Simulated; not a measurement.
# Calculated records

```
Stack of F-SiC-H chair under Ta2NF2 MXene, upper layer turned by 180° in a perpe
1.0
     3.21639    0.00000    0.00000
    -1.60820    2.78548    0.00000
     0.00000    0.00000   28.28132
H C Si F Ta N
1 1 1 3 2 1
Direct
  0.66667 0.33333 0.31823
  0.66667 0.33333 0.35748
  0.33333 0.66667 0.37616
  0.33333 0.66667 0.43291
  0.00000 0.00000 0.51448
  0.66667 0.33333 0.68177
  0.66667 0.33333 0.56159
  0.00000 0.00000 0.63346
  0.33333 0.66667 0.59773
# method: plane-wave DFT, PBE-D3(BJ), built-in PAW (and 2 further levels or steps)
# program: unnamed code
# settings of one run: cutoff 420 eV, 18×18×1 k-mesh, smearing width 0.05 eV, 2 layers, stack of F-SiC-H chair under Ta2NF2 MXene, upper layer turned by 180°, PAW set soft 2
# cost: 11 runs, 10 min in all on 4 threads of Intel Xeon Platinum 8488C (Sapphire Rapids), shared host (the runs of this entry)
# notes: The program’s warnings: vacuum below Fermi and xc potential rough in thin density. There is no gap over 0.03 eV, with or without the field. The first relaxation ran with spin and lost its moment, and the later runs have none; other magnetic states were not tried. Spin-orbit coupling is left out, which matters for the bands of elements this heavy. The MXene’s terminations sit over the metal atoms of its far layer; the site over carbon or nitrogen, which some compounds prefer, was not run.
# gap without field: none
# work function, upper face: 3.44 eV
# step between the vacuum levels: 1.85 eV
# equivalent conductor thickness, atoms held: 14.7 Å
# equivalent conductor thickness, atoms relaxed: 15.0 Å
```

[Logs are printed without paths, hosts, clocks, repeated set-up lines and the standing remarks that a program may print on its own settings, such as how far it seeks lower states.]

[Hosts, paths, dates, database ids (printed as entryN), source tags and the programs' standing remarks are cut or masked in the printed files.]

[Maps of the electrostatic potential energy from the program leave out the sawtooth potential of an applied field or a dipole correction, so their vacuum need not be flat; planar profiles and work functions include it.]
